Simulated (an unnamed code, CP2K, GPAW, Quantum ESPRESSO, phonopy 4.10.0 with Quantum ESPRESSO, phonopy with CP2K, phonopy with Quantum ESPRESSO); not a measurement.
## Ca3Bi (Fm-3m): zone-centre modes from displaced atoms

Is this structure of Ca3Bi (Fm-3m) stable at the zone centre?

Calculated with Quantum ESPRESSO 7.5; DFT LDA, scalar-relativistic, plane waves, JTH PAW pseudopotentials (first level).

The structure was built from a prototype and need not be the compound's stable phase.

## 1. The structure

Symmetry: Fm-3m, No. 225, cubic system. Conventional cell: a = 8.448 Å, b = 8.448 Å, c = 8.448 Å, α = 90.00°, β = 90.00°, γ = 90.00°. Bi has 8 Ca at 3.66 Å nearest. Nearest to Ca lie 8 Ca at 3.66 Å. Nearest to Ca lie 4 Ca at 3.66 Å and 4 Bi at 3.66 Å. Farther neighbours are not listed.

## 2. A probe with smearing

A cheap run with smearing and empty bands tells whether the crystal has a gap, which sets the smearing width and the k meshes later on.

This step: DFT LDA, scalar-relativistic, plane waves, PAW; PAW set soft_1 (unnamed code).

File input.yaml:

```yaml
crystal:
  lattice:
    - [-4.22390002, 0.0, 4.22390002]
    - [0.0, 4.22390002, 4.22390002]
    - [-4.22390002, 4.22390002, 0.0]
  atoms:
    - { symbol: Bi, position: [0.0, 0.0, 0.0] }
    - { symbol: Ca, position: [0.5, 0.5, 0.5] }
    - { symbol: Ca, position: [0.75, 0.75, 0.75] }
    - { symbol: Ca, position: [0.25, 0.25, 0.25] }
kpoints:
  mp_grid: { grid: [4, 4, 4] }
hamiltonian:
  xc: lda
  pseudopotentials: { kind: paw, paw: { folder: soft_1 }, xc_functional: pbe }
scf:
  occupations: { method: gaussian, width: 0.1 }
output:
  forces: true
  stress: true
  eigenvalues: true
```

On the command line:

```bash
> dft run input.yaml --threads 4 --pin off --max-ram 9216MiB --backend cpu --events-out ev --progress --plain --runs-dir out
```

Numbers of over 12 decimals in the logs are rounded to 6 here.

What it wrote:

```text
Engine: dft, aarch64-unknown-linux-gnu
Pseudopotentials: kind: paw
Pseudopotential: Bi, paw, valence charge 15, recommended cutoff 420 eV (normal), soft_1/Bi.paw
Pseudopotential: Ca, paw, valence charge 10, recommended cutoff 420 eV (normal), soft_1/Ca.paw
Functional definition: SPW92
  exchange = slater_x
  correlation = pw_c
Crystal: 4 atoms, lattice volume = 150.720 Å³
Basis set: ecut = 420 eV, 2891 PW (Γ)
Bands: 27, of which v1, the nominal top of the filled ones, is band 23 counted from 1 (22 counted from 0)
Symmetry: 48 space group operations
Space group: Fm-3m (ITA 225), of the structure as read, at distance tolerance 5.3e-5 Å
k-points: 8 of 64
Non-local potential: Bi, projectors of the file, l = 0: 2, l = 1: 2, l = 2: 2, l = 3: 1
Non-local potential: Ca, projectors of the file, l = 0: 3, l = 1: 2, l = 2: 2
PAW form: soft (Blöchl's): semilocal exchange-correlation on the pseudo side does not see the compensation charge
[...]
Σ components = -17406.772695   (vs F -17406.772695, Δ=0.00e0)
--- Forces (eV/Å), atoms counted from 1 ---
  atom   1  Bi     0.00000000     0.00000000    -0.00000000
  atom   2  Ca    -0.00000000    -0.00000000    -0.00000000
  atom   3  Ca     0.00000000    -0.00000000    -0.00000000
  atom   4  Ca    -0.00000000    -0.00000000     0.00000000
  max |Σ_I F_I| component: 1.85e-17 eV/Å
--- Stress (GPa, compression-positive) ---
       -3.655141      -0.000000      -0.000000
       -0.000000      -3.655141      -0.000000
        0.000000       0.000000      -3.655141
  P = ⅓ Tr σ = -3.6551 GPa (-36.551 kbar)
--- Band table (eV; the first three rows and the last of 8) ---
  k-point 0: bands = [... 19 lower, 4.7314, 4.7314, 4.7314, 6.7310, 6.7310, 7.2173, 7.2173, 7.2173, ... 4 higher]
  k-point 1: bands = [... 19 lower, 4.6623, 4.6623, 5.7186, 6.9066, 6.9066, 7.1561, 7.3048, 7.3048, ... 4 higher]
  k-point 2: bands = [... 19 lower, 4.5997, 4.5997, 5.8545, 6.9581, 7.0959, 7.0959, 7.4418, 7.4418, ... 4 higher]
  k-point 7: bands = [... 19 lower, 3.6710, 4.0986, 5.8769, 7.0569, 7.0569, 7.4313, 7.8805, 7.9256, ... 4 higher]
[key lines of the parts left out:]
SCF converged after 8 iterations
Free energy (F): -17406.772695 eV
Fermi energy:    6.706766 eV
```

The job ended after 0.96 s (4 threads of Arm Neoverse V1, shared host; peak memory 0.33 GiB).

Worked out from the results:

```
pressure          : -3.655 GPa
volume per atom   : 37.68 Å³
gap on the k-mesh : 0 eV
```

No gap opens on this mesh, so smearing is kept; the start stands at -3.7 GPa.

## 3. Relaxing the cell, Quantum ESPRESSO LDA

A level has its own equilibrium cell, which is sought here; levels that aren't relaxed below take the first one's cell. Plane waves with JTH PAW potentials: the basis doesn't move with the atoms and converges with the cutoff.

This step: DFT LDA, scalar-relativistic, plane waves, JTH PAW pseudopotentials (Quantum ESPRESSO 7.5).

File relax.py:

```python
import os
import numpy as np
from ase.io import read, write
from ase.calculators.espresso import Espresso, EspressoProfile
from ase.constraints import FixSymmetry
from ase.optimize import BFGS
from ase.filters import FrechetCellFilter

def calculator(label):
    return Espresso(profile=EspressoProfile(command='mpirun -n 4 pw.x -nk 4', pseudo_dir=os.path.abspath('pseudo')), directory=label,
                    pseudopotentials={'Bi': 'Bi.upf', 'Ca': 'Ca.upf'}, kpts=(10, 10, 10),
                    input_data=dict(ecutwfc=54.0, ecutrho=270.0, occupations='smearing', smearing='fd', degauss=0.00735, conv_thr=1e-10,
                                    mixing_beta=0.7, electron_maxstep=200, tprnfor=True, tstress=True, disk_io='none'))

atoms = read('POSCAR')
atoms.set_constraint(FixSymmetry(atoms, symprec=1e-3))
atoms.calc = calculator('relax')
opt = BFGS(FrechetCellFilter(atoms), trajectory='relax.traj')
if not opt.run(fmax=0.002, steps=80):
    raise RuntimeError('relaxation not converged')
print('cell', atoms.cell.cellpar().round(4), 'volume per atom', round(atoms.get_volume() / len(atoms), 4))
```

File POSCAR:

```
Bi Ca
 1.0000000000000000
    -4.2239000200000003    0.0000000000000000    4.2239000200000003
     0.0000000000000000    4.2239000200000003    4.2239000200000003
    -4.2239000200000003    4.2239000200000003    0.0000000000000000
 Bi  Ca 
   1   3
Direct
 -0.0000000000000000  0.0000000000000000 -0.0000000000000000
  0.5000000000000000  0.5000000000000000  0.5000000000000000
  0.7500000000000000  0.7500000000000000  0.7500000000000000
  0.2500000000000000  0.2500000000000000  0.2500000000000000
```

On the command line:

```bash
> python relax.py
```

What it wrote:

```text
[clock times left out]
Step          Energy          fmax
BFGS:    0   -17336.862369        0.874315
BFGS:    1   -17336.893184        0.837544
BFGS:    2   -17337.192642        0.210568
BFGS:    3   -17337.204799        0.027686
BFGS:    4   -17337.205890        0.000056
cell [ 5.581  5.581  5.581 60.    60.    60.   ] volume per atom 30.73
```

The steps of the relaxation:

```
step  energy less that of the first step (eV)  volume (Å³)
   1                                   0.0000       150.72
   2                                  -0.0308       149.31
   3                                  -0.3303       128.52
   4                                  -0.3424       122.20
   5                                  -0.3435       122.92
```

```
conventional cell, symmetrised  before  after   change
                         a (Å)   8.448  7.893   -6.6 %
                         b (Å)   8.448  7.893   -6.6 %
                         c (Å)   8.448  7.893   -6.6 %
              volume (Å³/atom)   37.68  30.73  -18.4 %
```

The relaxed structure:

```cif
data_structure
_symmetry_space_group_name_H-M 'P 1'
_symmetry_Int_Tables_number 1
_cell_length_a 5.5810
_cell_length_b 5.5810
_cell_length_c 5.5810
_cell_angle_alpha 60.000
_cell_angle_beta 60.000
_cell_angle_gamma 60.000
_cell_volume 122.92
loop_
_atom_site_label
_atom_site_type_symbol
_atom_site_fract_x
_atom_site_fract_y
_atom_site_fract_z
_atom_site_occupancy
Bi1 Bi 0.00000 0.00000 0.00000 1
Ca2 Ca 0.50000 0.50000 0.50000 1
Ca3 Ca 0.75000 0.75000 0.75000 1
Ca4 Ca 0.25000 0.25000 0.25000 1
```

Worked out from the results:

```
volume per atom : 30.73 Å³
```

The cutoff is raised for this step, since the stress converges more slowly than the forces and a low one would shrink the cell.

## 4. Forces on displaced atoms, Quantum ESPRESSO LDA (own cell)

At the zone centre all cells move alike, so single atoms of the unit cell are moved, by 0.02 Å along the few directions that symmetry leaves unlike.

File forces.py:

```python
import os
import numpy as np
from ase.io import read, write
from ase.calculators.espresso import Espresso, EspressoProfile
from glob import glob

def calculator(label):
    return Espresso(profile=EspressoProfile(command='mpirun -n 4 pw.x -nk 4', pseudo_dir=os.path.abspath('pseudo')), directory=label,
                    pseudopotentials={'Bi': 'Bi.upf', 'Ca': 'Ca.upf'}, kpts=(10, 10, 10),
                    input_data=dict(ecutwfc=40.0, ecutrho=200.0, occupations='smearing', smearing='fd', degauss=0.00735, conv_thr=1e-10,
                                    mixing_beta=0.7, electron_maxstep=200, tprnfor=True, tstress=False, disk_io='none'))

forces = []
for name in sorted(glob('POSCAR-*')):
    atoms = read(name, format='vasp')
    atoms.calc = calculator(name.replace('POSCAR', 'disp'))
    forces.append(atoms.get_forces())
    print(name, 'energy', round(atoms.get_potential_energy(), 6), 'eV  largest force', round(float(abs(forces[-1]).max()), 5), 'eV/A', flush=True)
np.save('forces.npy', np.array(forces))
```

File POSCAR:

```
Bi Ca
 1.0000000000000000
    -3.9463665999999979    0.0000000000000000    3.9463665999999979
     0.0000000000000000    3.9463665999999979    3.9463665999999984
    -3.9463665999999979    3.9463665999999979    0.0000000000000000
 Bi  Ca 
   1   3
Direct
 -0.0000000000000000  0.0000000000000000  0.0000000000000000
  0.5000000000000000  0.5000000000000000  0.5000000000000000
  0.7500000000000000  0.7500000000000000  0.7500000000000001
  0.2500000000000000  0.2500000000000000  0.2500000000000000
```

File displace.py:

```python
import phonopy
from phonopy.interface.calculator import read_crystal_structure, write_supercells_with_displacements

cell, info = read_crystal_structure('POSCAR', interface_mode='vasp')
ph = phonopy.Phonopy(cell, supercell_matrix=[1, 1, 1], primitive_matrix='P')
ph.generate_displacements(distance=0.02)
write_supercells_with_displacements('vasp', ph.supercell, ph.supercells_with_displacements)
ph.save('phonopy_disp.yaml')
print(len(ph.supercells_with_displacements), 'displaced supercells of', len(ph.supercell), 'atoms')
```

On the command line:

```bash
> python displace.py
> python forces.py
```

What it wrote:

```text
POSCAR-001 energy -17337.170763 eV  largest force 0.02745 eV/A
POSCAR-002 energy -17337.170606 eV  largest force 0.03857 eV/A
POSCAR-003 energy -17337.170624 eV  largest force 0.03728 eV/A
```

The largest force components lie between 0.027 and 0.039 eV/Å. The forces are taken at 40 Ry, well under the cutoff of the relaxation, so they carry a larger basis error.

## 5. Force constants by phonopy, Quantum ESPRESSO LDA (own cell)

Forces over shifts give the constants, symmetry fills in the rest, and the drift of the forces is removed so that the acoustic modes vanish at Γ.

File phonons.py:

```python
import numpy as np
import phonopy

ph = phonopy.load('phonopy_disp.yaml', produce_fc=False, is_nac=False)
f = np.load('forces.npy')
ph.forces = f - f.mean(axis=1, keepdims=True)
ph.produce_force_constants()
ph.symmetrize_force_constants()
ph.run_qpoints([[0, 0, 0]])
print('THz', np.round(ph.qpoints.frequencies[0], 3))
ph.set_irreps([0, 0, 0], degeneracy_tolerance=0.05)
ph.show_irreps()
```

On the command line:

```bash
> python phonons.py
```

What it wrote:

```text
THz [-0.    -0.     0.     2.337  2.337  2.337  4.157  4.157  4.157  5.322
  5.322  5.322]

-------------------------------
  Irreducible representations
-------------------------------
q-point: [0. 0. 0.]
Point group: m-3m
Point group at q-point: m-3m

Original rotation matrices:

     1         2         3         4         5         6
 --------  --------  --------  --------  --------  --------
  1  0  0  -1  0  0   1  1  1  -1 -1 -1   0  1  0   0 -1  0
  0  1  0   0 -1  0   0  0 -1   0  0  1   1  0  0  -1  0  0
  0  0  1   0  0 -1  -1  0  0   1  0  0  -1 -1 -1   1  1  1

     7         8         9        10        11        12
 --------  --------  --------  --------  --------  --------
  0  0 -1   0  0  1   0  0  1   0  0 -1  -1  0  0   1  0  0
  1  1  1  -1 -1 -1  -1 -1 -1   1  1  1   0 -1  0   0  1  0
  0 -1  0   0  1  0   1  0  0  -1  0  0   1  1  1  -1 -1 -1

    13        14        15        16        17        18
 --------  --------  --------  --------  --------  --------
 -1 -1 -1   1  1  1   0 -1  0   0  1  0   0  0  1   0  0 -1
  0  0  1   0  0 -1  -1  0  0   1  0  0   0  1  0   0 -1  0
  0  1  0   0 -1  0   0  0 -1   0  0  1  -1 -1 -1   1  1  1

    19        20        21        22        23        24
 --------  --------  --------  --------  --------  --------
 -1  0  0   1  0  0  -1 -1 -1   1  1  1   0 -1  0   0  1  0
  0  0 -1   0  0  1   1  0  0  -1  0  0   1  1  1  -1 -1 -1
  0 -1  0   0  1  0   0  0  1   0  0 -1  -1  0  0   1  0  0

    25        26        27        28        29        30
 --------  --------  --------  --------  --------  --------
  1  0  0  -1  0  0   1  1  1  -1 -1 -1   0  1  0   0 -1  0
 -1 -1 -1   1  1  1   0 -1  0   0  1  0   0  0  1   0  0 -1
  0  1  0   0 -1  0   0  0 -1   0  0  1   1  0  0  -1  0  0

    31        32        33        34        35        36
 --------  --------  --------  --------  --------  --------
  0  0 -1   0  0  1  -1 -1 -1   1  1  1   0 -1  0   0  1  0
[...]
37        38        39        40        41        42
 --------  --------  --------  --------  --------  --------
[...]
43        44        45        46        47        48
 --------  --------  --------  --------  --------  --------
[...]
Transformation matrix:

-0.500  0.000 -0.500
 0.000  0.500  0.500
 0.500  0.500  0.000

Rotation matrices after transformation matrix:

     E         i        C4        S4       C4^2       sgh
 --------  --------  --------  --------  --------  --------
[...]
C4        S4       C4^2       sgh       C2        sgd
 --------  --------  --------  --------  --------  --------
[...]
C4^2       sgh       C2        sgd       C3        S6
 --------  --------  --------  --------  --------  --------
[...]
C2        sgd       C3        S6        C4        S4
 --------  --------  --------  --------  --------  --------
[...]
C3        S6        C2        sgd       C3        S6
 --------  --------  --------  --------  --------  --------
[...]
C4        S4        C3        S6        C4        S4
 --------  --------  --------  --------  --------  --------
[...]
0  1  0   0 -1  0   0  0  1   0  0 -1   0  0  1   0  0 -1
  1  0  0  -1  0  0   1  0  0  -1  0  0   0 -1  0   0  1  0

    C3        S6        C2        sgd       C3        S6
 --------  --------  --------  --------  --------  --------
  0 -1  0   0  1  0  -1  0  0   1  0  0   0 -1  0   0  1  0
  0  0  1   0  0 -1   0  0  1   0  0 -1   0  0 -1   0  0  1
 -1  0  0   1  0  0   0  1  0   0 -1  0   1  0  0  -1  0  0

    C2        sgd       C3        S6        C4        S4
 --------  --------  --------  --------  --------  --------
 -1  0  0   1  0  0   0  1  0   0 -1  0   1  0  0  -1  0  0
  0  0 -1   0  0  1   0  0 -1   0  0  1   0  0 -1   0  0  1
  0 -1  0   0  1  0  -1  0  0   1  0  0   0  1  0   0 -1  0

Character table:

  1 (  -0.000): T1u
    ( 3,   0.0) ( 3, 180.0) ( 1,   0.0) ( 1, 180.0) ( 1, 180.0) ( 1,   0.0)
    ( 1,   0.0) ( 1, 180.0) ( 1, 180.0) ( 1,   0.0) ( 1, 180.0) ( 1,   0.0)
    ( 1, 180.0) ( 1,   0.0) ( 1, 180.0) ( 1,   0.0) ( 0,   0.0) ( 0,   0.0)
    ( 1, 180.0) ( 1,   0.0) ( 0,   0.0) ( 0,   0.0) ( 1,   0.0) ( 1, 180.0)
    ( 0,   0.0) ( 0,   0.0) ( 1, 180.0) ( 1,   0.0) ( 0,   0.0) ( 0,   0.0)
    ( 1,   0.0) ( 1, 180.0) ( 0,   0.0) ( 0,   0.0) ( 1,   0.0) ( 1, 180.0)
    ( 0,   0.0) ( 0,   0.0) ( 1, 180.0) ( 1,   0.0) ( 0,   0.0) ( 0,   0.0)
    ( 1, 180.0) ( 1,   0.0) ( 0,   0.0) ( 0,   0.0) ( 1,   0.0) ( 1, 180.0)

  4 (   2.337): T1u
    ( 3,   0.0) ( 3, 180.0) ( 1,   0.0) ( 1, 180.0) ( 1, 180.0) ( 1,   0.0)
    ( 1,   0.0) ( 1, 180.0) ( 1, 180.0) ( 1,   0.0) ( 1, 180.0) ( 1,   0.0)
    ( 1, 180.0) ( 1,   0.0) ( 1, 180.0) ( 1,   0.0) ( 0,   0.0) ( 0,   0.0)
    ( 1, 180.0) ( 1,   0.0) ( 0,   0.0) ( 0,   0.0) ( 1,   0.0) ( 1, 180.0)
    ( 0,   0.0) ( 0,   0.0) ( 1, 180.0) ( 1,   0.0) ( 0,   0.0) ( 0,   0.0)
    ( 1,   0.0) ( 1, 180.0) ( 0,   0.0) ( 0,   0.0) ( 1,   0.0) ( 1, 180.0)
    ( 0,   0.0) ( 0,   0.0) ( 1, 180.0) ( 1,   0.0) ( 0,   0.0) ( 0,   0.0)
    ( 1, 180.0) ( 1,   0.0) ( 0,   0.0) ( 0,   0.0) ( 1,   0.0) ( 1, 180.0)

  7 (   4.157): T2g
[...]
10 (   5.322): T1u
    ( 3,   0.0) ( 3, 180.0) ( 1,   0.0) ( 1, 180.0) ( 1, 180.0) ( 1,   0.0)
    ( 1,   0.0) ( 1, 180.0) ( 1, 180.0) ( 1,   0.0) ( 1, 180.0) ( 1,   0.0)
    ( 1, 180.0) ( 1,   0.0) ( 1, 180.0) ( 1,   0.0) ( 0,   0.0) ( 0,   0.0)
    ( 1, 180.0) ( 1,   0.0) ( 0,   0.0) ( 0,   0.0) ( 1,   0.0) ( 1, 180.0)
    ( 0,   0.0) ( 0,   0.0) ( 1, 180.0) ( 1,   0.0) ( 0,   0.0) ( 0,   0.0)
    ( 1,   0.0) ( 1, 180.0) ( 0,   0.0) ( 0,   0.0) ( 1,   0.0) ( 1, 180.0)
    ( 0,   0.0) ( 0,   0.0) ( 1, 180.0) ( 1,   0.0) ( 0,   0.0) ( 0,   0.0)
    ( 1, 180.0) ( 1,   0.0) ( 0,   0.0) ( 0,   0.0) ( 1,   0.0) ( 1, 180.0)
```

Numbers from this step:

```
highest optical zone-centre mode (no LO-TO term) : 177.5 cm⁻¹
lowest optical zone-centre mode                  : 77.94 cm⁻¹
```

No LO-TO term; unit eigenvectors of the mass-weighted matrix. Modes at Γ, with each element's share of the kinetic energy:

```
mode  frequency (cm⁻¹)  symmetry  Bi %  Ca %
   1               0.0       T1u    63    37
   2               0.0       T1u    63    37
   3               0.0       T1u    63    37
   4              77.9       T1u    35    65
   5              77.9       T1u    35    65
   6              77.9       T1u    35    65
   7             138.7       T2g     0   100
   8             138.7       T2g     0   100
   9             138.7       T2g     0   100
  10             177.5       T1u     1    99
  11             177.5       T1u     1    99
  12             177.5       T1u     1    99
```

Displacements in mode 4 (77.9 cm⁻¹), the largest set to 1:
```
Bi1  0.00  0.02 -0.43
Ca2  0.00 -0.04  1.00
Ca3  0.00 -0.03  0.63
Ca4  0.00 -0.03  0.63
```

Displacements in mode 11 (177.5 cm⁻¹), the largest set to 1:
```
Bi1  0.00  0.00  0.07
Ca2  0.00 -0.01  1.00
Ca3  0.00  0.01 -0.67
Ca4  0.00  0.01 -0.67
```

The lowest optical mode at Γ lies at 78 cm⁻¹.

## 6. Forces on displaced atoms, GPAW LDA szp(dzp)

Atomic orbitals (szp(dzp)) on a grid make a smaller and less complete basis than plane waves.

This step: DFT LDA, scalar-relativistic, numerical atomic orbitals (szp(dzp)), GPAW PAW setups (GPAW 26.7.0).

File forces.py:

```python
import os
import numpy as np
from ase.io import read, write
from gpaw import GPAW, FermiDirac
from glob import glob
from ase.parallel import parprint, world

def calculator(label):
    return GPAW(mode='lcao', basis='szp(dzp)', h=0.14, xc='LDA', kpts={'size': (10, 10, 10), 'gamma': True},
                occupations=FermiDirac(0.1), convergence={'density': 1e-7}, maxiter=200, txt=label + '.txt')

forces = []
for name in sorted(glob('POSCAR-*')):
    atoms = read(name, format='vasp')
    atoms.calc = calculator(name.replace('POSCAR', 'disp'))
    forces.append(atoms.get_forces())
    parprint(name, 'energy', round(atoms.get_potential_energy(), 6), 'eV  largest force', round(float(abs(forces[-1]).max()), 5), 'eV/A', flush=True)
if world.rank == 0:
    np.save('forces.npy', np.array(forces))
```

POSCAR is that of step 4.

displace.py is that of step 4.

On the command line:

```bash
> python displace.py
> mpirun -n 4 gpaw python forces.py
```

What it wrote:

```text
POSCAR-001 energy -11.783561 eV  largest force 0.03488 eV/A
```

The run was cut off at its time limit.

The time allotted to this level ran out, so this level gives no phonons.

## 7. Summary of results

- space group after relaxation: Fm-3m
- highest optical zone-centre mode (no LO-TO term) (first level): 177.5 cm⁻¹

What this shows: With Quantum ESPRESSO LDA the optical modes of Ca3Bi at the zone centre run from 78 to 178 cm⁻¹, so it is stable at Γ. Run on this crystal but set aside and not shown: CP2K GFN1-xTB (far from the first level; it missed the first level by 228 % in the root mean square). No phonons were obtained from GPAW LDA szp(dzp). These are harmonic frequencies at zero temperature: anharmonic shifts and linewidths and thermal expansion are left out. Spin-orbit coupling is left out, which can matter for the heavy elements here. In a metal the frequencies hang on the k mesh and the smearing, most of all near Kohn anomalies. The runs are without spin polarisation, although the cell has an odd electron count or an open d or f shell, so a magnetic state was not tested. The unnamed code's run uses PAW files made for PBE under another functional. The structure is a hypothetical one, built on a prototype.

[Host names and launcher messages were left out of these logs when they were recorded.]

[Logs are printed without paths, hosts, clocks, repeated set-up lines and the standing remarks that a program may print on its own settings, such as how far it seeks lower states.]

[Hosts, paths, dates, database ids (printed as entryN), source tags and the programs' standing remarks are cut or masked in the printed files.]
